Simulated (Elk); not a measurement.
# Dielectric function and optical constants of CsBa3

Aim: the dielectric function of CsBa3, and the optical constants that follow from it.

Program: Elk 11.2.3 (patched build). Level of theory: DFT, PBEsol, all-electron APW+lo, Dirac cores, scalar-relativistic bands, independent-particle optical response without local fields. Results are calculated unless marked as measured.

## Step 1: Starting point

Symmetry: I4/mmm, No. 139, tetragonal system. The conventional cell has a = 6.493 Å, b = 6.493 Å, c = 13.607 Å, α = 90.00°, β = 90.00°, γ = 90.00°. Nearest to Ba lie 4 Cs at 4.59 Å and 8 Ba at 4.70 Å. Ba has 8 Ba at 4.59 to 4.70 Å and 4 Cs at 4.70 Å nearest. Nearest to Cs lie 12 Ba at 4.59 to 4.70 Å. Farther neighbours are not listed.

## Step 2: Ground state

First the ground state: is it a metal or has it a gap?

This step: DFT, PBEsol, all-electron APW+lo, Dirac cores, scalar-relativistic bands, ground state (Elk 11.2.3 (patched build)).

elk.in

```
tasks
  0
  120

xctype
  22

nempty
  8

lorbcnd
  .true.

rgkmax
  7.0

swidth
  0.0018375

maxscl
  100

epsengy
  1e-05

sppath
  './'

avec
  -6.1349410615 6.1349410615 12.8565305909
  6.1349410615 -6.1349410615 12.8565305909
  6.1349410615 6.1349410615 -12.8565305909

atoms
  2
  'Ba.in'
  3
  0.5000000000 0.5000000000 0.0000000000   0.000 0.000 0.000
  0.2500000000 0.7500000000 0.5000000000   0.000 0.000 0.000
  0.7500000000 0.2500000000 0.5000000000   0.000 0.000 0.000
  'Cs.in'
  1
  0.0000000000 0.0000000000 0.0000000000   0.000 0.000 0.000

ngridk
  6 6 6
```

The run is started by

```bash
$ OMP_NUM_THREADS=2 elk
```

Numbers of over 12 decimals in the logs are rounded to 6 here.

The log of the run:

```text
┌─────────────────────────┐
│ Elk code version 11.2.3 │
└─────────────────────────┘

All units are atomic (Hartree, Bohr, etc.)

┌─────────────────────────────────────────────────┐
│ Ground-state run starting from atomic densities │
└─────────────────────────────────────────────────┘

Lattice vectors :
  -6.134941062       6.134941062       12.85653059
   6.134941062      -6.134941062       12.85653059
   6.134941062       6.134941062      -12.85653059

Reciprocal lattice vectors :
 -0.7076252914E-17  0.5120819617      0.2443577318
  0.5120819617     -0.7076252914E-17  0.2443577318
  0.5120819617      0.5120819617      0.5784015043E-17

Unit cell volume      :    1935.550774
Brillouin zone volume :   0.1281548470

Muffin-tin inner radius fraction :   0.1000000000E-01

Nuclei treated as point charges

Species : 1 (Ba)
 parameters loaded from : Ba.in
 name : barium
 nuclear charge    :   -56.00000000
 electronic charge :    56.00000000
 atomic mass :    250331.8071
 muffin-tin radius :    2.800000000
 number of radial points in muffin-tin :   1393
 inner part over the whole radius :   0.9950032293E-02
 number on inner part of muffin-tin    :    996
 approximate nuclear radius :   0.9171481901E-04
 number of mesh points to nuclear radius :    504
 atomic positions (lattice), magnetic fields (Cartesian) :
  1 :   0.50000000  0.50000000  0.00000000    0.00000000  0.00000000  0.00000000
  2 :   0.25000000 -0.25000000  0.50000000    0.00000000  0.00000000  0.00000000
  3 :  -0.25000000  0.25000000  0.50000000    0.00000000  0.00000000  0.00000000

Species : 2 (Cs)
 parameters loaded from : Cs.in
 name : caesium
 nuclear charge    :   -55.00000000
 electronic charge :    55.00000000
 atomic mass :    242271.8146
 muffin-tin radius :    2.800000000
 number of radial points in muffin-tin :   1393
 inner part over the whole radius :   0.9975634425E-02
 number on inner part of muffin-tin    :    996
 approximate nuclear radius :   0.9115647269E-04
 number of mesh points to nuclear radius :    503
 atomic positions (lattice), magnetic fields (Cartesian) :
  1 :   0.00000000  0.00000000  0.00000000    0.00000000  0.00000000  0.00000000

Total number of atoms per unit cell :    4
Total muffin-tin volume :    367.8092903
 ratio of muffin-tin to unit cell volume :   0.1900282313

Spin treatment :
 spin-unpolarised

Number of Bravais lattice symmetries :   16
Number of crystal symmetries         :   16
Crystal has inversion symmetry
Real symmetric eigensolver will be used

k-point grid :      6     6     6
k-point offset :    0.000000000       0.000000000       0.000000000
k-point set is reduced with full crystal symmetry group
Total number of k-points :       30

Muffin-tin radius times maximum |G+k| :    7.000000000
 using average radius
Maximum |G+k| for APW functions       :    2.500000000
Maximum (1/2)|G+k|²                   :    3.125000000
Maximum |G| for potential and density :    12.00000000
Constant for pseudocharge density :    8
 order of it for each species :   15  15
 order of it for pair densities of each species (exact exchange by exxq0 0: 15) :   10  10
Radial integration step length :    1

G-vector grid sizes :     60    60    60
Number of G-vectors :    56621

Maximum angular momentum used for
 APW functions            :    8
 outer part of muffin-tin :    6
 inner part of muffin-tin :    2

Total nuclear charge    :   -223.0000000
Total core charge       :    144.0000000
Total valence charge    :    79.00000000
Total excess charge     :    0.000000000
Total electronic charge :    223.0000000

Effective Wigner radius, rₛ :    1.274883104

Number of empty states         :     32
Total number of valence states :     72
Total number of core states    :    144

Conduction state local-orbitals added automatically
Third-order local-orbitals added for an l without core states : F
Total number of local-orbitals :    268

Exchange-correlation functional :     22     0     0
 PBEsol, Phys. Rev. Lett. 100, 136406 (2008)
 gradient requirement :    1
 generalised gradient approximation (GGA)

Smearing type :    3
 Fermi-Dirac
Smearing width :   0.1837500000E-02
Effective electronic temperature (K) :    580.2366081

Mixing type :    3
 Broyden mixing, J. Phys. A: Math. Gen. 17, L317 (1984)

Kohn-Sham potential initialised from atomic data

┌──────────────────────────────┐
│ Self-consistent loop started │
└──────────────────────────────┘

┌─────────────────┐
│ Loop number : 1 │
└─────────────────┘

Energies :
 Fermi                       :     0.57712356045156E-01
 sum of occupied eigenvalues :     -19847.329849277
 electron kinetic            :      34340.786921276
 core electron kinetic       :      33308.869051445
 Coulomb                     :     -65762.481823745
 Coulomb potential           :     -53162.268528340
 nuclear-nuclear             :     -2286.8546959304
 electron-nuclear            :     -73814.034335466
 Hartree                     :      10338.407207652
 Madelung                    :     -39181.347559574
 xc potential                :     -1025.8482422131
 exchange                    :     -760.95417643655
 correlation                 :     -13.660766186710
 electron entropic           :    -0.19531146456260E-02
 total energy                :     -32196.311798206

Density of states at Fermi energy :    176.4874398
 (states/Hartree/unit cell)

Estimated indirect band gap :   0.7163545029E-03
 from k-point 25 to k-point 11
Estimated direct band gap   :   0.4613045025E-02
 at k-point 25

Charges :
 core                        :    144.0000000
 valence                     :    79.00000000
 interstitial                :    9.307930649
 muffin-tins (core leakage)
  species : 1 (Ba)
   atom 1                    :    53.58262583     (  0.5160023825E-05)
   atom 2                    :    53.59144513     (  0.5160612432E-05)
   atom 3                    :    53.59144513     (  0.5160612432E-05)
  species : 2 (Cs)
   atom 1                    :    52.92655327     (  0.1239848846E-04)
 total in muffin-tins        :    213.6920694
 total calculated charge     :    222.9999517
 total charge                :    223.0000000
 error                       :   0.4831026533E-04

┌─────────────────┐
│ Loop number : 2 │
└─────────────────┘

Energies :
 Fermi                       :     0.58284217374918E-01
 sum of occupied eigenvalues :     -19847.262698876
 electron kinetic            :      34340.520658655
 core electron kinetic       :      33308.682362773
 Coulomb                     :     -65762.521139110
 Coulomb potential           :     -53162.251145660
 nuclear-nuclear             :     -2286.8546959304
 electron-nuclear            :     -73814.129853862
 Hartree                     :      10338.463410683
 Madelung                    :     -39181.395566280
 xc potential                :     -1025.5322118704
 exchange                    :     -760.95601461526
 correlation                 :     -13.660810190648
 electron entropic           :    -0.19508300990011E-02
 total energy                :     -32196.619256091

Density of states at Fermi energy :    176.2672210
 (states/Hartree/unit cell)

Estimated indirect band gap :   0.7835194658E-03
 from k-point 25 to k-point 11
Estimated direct band gap   :   0.4717472978E-02
 at k-point 25

Charges :
 core                        :    144.0000000
 valence                     :    79.00000000
 interstitial                :    9.306748685
 muffin-tins (core leakage)
  species : 1 (Ba)
   atom 1                    :    53.58292477     (  0.5159002392E-05)
   atom 2                    :    53.59122456     (  0.5159635869E-05)
   atom 3                    :    53.59122456     (  0.5159635869E-05)
  species : 2 (Cs)
   atom 1                    :    52.92787742     (  0.1239368383E-04)
 total in muffin-tins        :    213.6932513
 total calculated charge     :    222.9999517
 total charge                :    223.0000000
 error                       :   0.4830644477E-04

RMS change in Kohn-Sham potential (target) :   0.6649806440E-01 (  0.1000000000E-05)
Absolute change in total energy (target)   :   0.3074578850     (  0.1000000000E-04)

[... 13 loops left out ...]

┌──────────────────┐
│ Loop number : 16 │
└──────────────────┘

Energies :
 Fermi                       :     0.122309
 sum of occupied eigenvalues :     -19836.391494135
 electron kinetic            :      34343.496406140
 core electron kinetic       :      33309.491152463
 Coulomb                     :     -65764.413885585
 Coulomb potential           :     -53160.854556360
 nuclear-nuclear             :     -2286.8546959304
 electron-nuclear            :     -73819.233991384
 Hartree                     :      10341.674801729
 Madelung                    :     -39183.986607405
 xc potential                :     -1019.0333439147
 exchange                    :     -761.06064421331
 correlation                 :     -13.663726196092
 electron entropic           :    -0.18887163127985E-02
 total energy                :     -32195.643738571

Density of states at Fermi energy :    170.9267623
 (states/Hartree/unit cell)

Estimated indirect band gap :   0.7342991329E-03
 from k-point 14 to k-point 11
Estimated direct band gap   :   0.5673937350E-02
 at k-point 16

Charges :
 core                        :    144.0000000
 valence                     :    79.00000000
 interstitial                :    9.214796032
 muffin-tins (core leakage)
  species : 1 (Ba)
   atom 1                    :    53.59373304     (  0.5084190391E-05)
   atom 2                    :    53.59504517     (  0.5084066615E-05)
   atom 3                    :    53.59504517     (  0.5084066615E-05)
  species : 2 (Cs)
   atom 1                    :    53.00138058     (  0.1217905920E-04)
 total in muffin-tins        :    213.7852040
 total calculated charge     :    222.9999514
 total charge                :    223.0000000
 error                       :   0.4857886290E-04

RMS change in Kohn-Sham potential (target) :   0.9734187981E-08 (  0.1000000000E-05)
Absolute change in total energy (target)   :   0.9784456779E-05 (  0.1000000000E-04)

Convergence targets achieved

┌──────────────────┐
│ Loop number : 17 │
└──────────────────┘

Energies :
 Fermi                       :     0.122309
 sum of occupied eigenvalues :     -19836.391494138
 electron kinetic            :      34343.496406532
 core electron kinetic       :      33309.491152776
 Coulomb                     :     -65764.413885718
 Coulomb potential           :     -53160.854556502
 nuclear-nuclear             :     -2286.8546959304
 electron-nuclear            :     -73819.233991483
 Hartree                     :      10341.674801695
 Madelung                    :     -39183.986607467
 xc potential                :     -1019.0333441677
 exchange                    :     -761.06064421646
 correlation                 :     -13.663726196521
 electron entropic           :    -0.18887163431237E-02
 total energy                :     -32195.643738316

Density of states at Fermi energy :    170.9267655
 (states/Hartree/unit cell)

Estimated indirect band gap :   0.7342988676E-03
 from k-point 14 to k-point 11
Estimated direct band gap   :   0.5673936502E-02
 at k-point 16

Charges :
 core                        :    144.0000000
 valence                     :    79.00000000
 interstitial                :    9.214796030
 muffin-tins (core leakage)
  species : 1 (Ba)
   atom 1                    :    53.59373304     (  0.5084191457E-05)
   atom 2                    :    53.59504518     (  0.5084068079E-05)
   atom 3                    :    53.59504518     (  0.5084068079E-05)
  species : 2 (Cs)
   atom 1                    :    53.00138057     (  0.1217905985E-04)
 total in muffin-tins        :    213.7852040
 total calculated charge     :    222.9999514
 total charge                :    223.0000000
 error                       :   0.4857886691E-04

┌──────────────────────────────┐
│ Self-consistent loop stopped │
└──────────────────────────────┘

Wrote STATE.OUT
```

Elapsed: 1.8 min, on 2 threads of Arm Neoverse V1, shared host; peak memory 0.24 GiB; 3.4 min of CPU time.

Numbers from this step:

- total energy: -32196 Ha
- Fermi energy: 3.328 eV
- DOS at the Fermi level: 6.281 states/eV/cell

There are states at the Fermi level within the smearing, so the occupations stay smeared and the carriers get a Drude term.

## Step 3: Independent particles

The spectrum is a sum over vertical transitions between filled and empty bands at the fixed density, so many empty bands are needed.

This step: DFT, PBEsol, all-electron APW+lo, Dirac cores, scalar-relativistic bands, independent-particle optical response without local fields (Elk 11.2.3 (patched build)).

Edit elk.in of step 2 so:

```diff
@@ -1,4 +1,10 @@
 tasks
-  0
-  120
+  121
+
+optcomp
+  1 1
+  3 3
+
+intraband
+  .true.
 
@@ -17,9 +23,7 @@
 swidth
-  0.0018375
+  0.0036749
 
-maxscl
-  100
-
-epsengy
-  1e-05
+wplot
+  400 100 0
+  0.0 0.91873
```

The run is started by

```bash
$ OMP_NUM_THREADS=2 elk
```

The log of the run:

```text
┌─────────────────────────────────┐
│ Elk code version 11.2.3 started │
└─────────────────────────────────┘

Info(readinput): the functional depends on the density's gradient
 muffin-tin radial points multiplied by    2.00000
 (not where nrmtscf is given)

┌────────────────────┐
│ Current task : 121 │
└────────────────────┘

Info(dielectric):
 dielectric tensor written to EPSILON_ij.OUT
 optical conductivity written to SIGMA_ij.OUT
 plasma frequency written to PLASMA_ij.OUT
 for components
  i = 1, j = 1
  i = 3, j = 3

┌──────────────────┐
│ Elk code stopped │
└──────────────────┘
```

Elapsed: 4.6 s, on 2 threads; peak memory 0.11 GiB; 10 s of CPU time.

Read-outs, printed or worked out from the files:

| Property | Result |
| --- | --- |
| Drude plasma energy, first axis | 2.432 eV |

[end of part 1 of 2]

[Machine, clock and banner lines and Python warnings are left out of the logs.]

[Logs are printed without paths, hosts, clocks, repeated set-up lines and the standing remarks that a program may print on its own settings, such as how far it seeks lower states.]

[Hosts, paths, dates, database ids (printed as entryN), source tags and the programs' standing remarks are cut or masked in the printed files.]
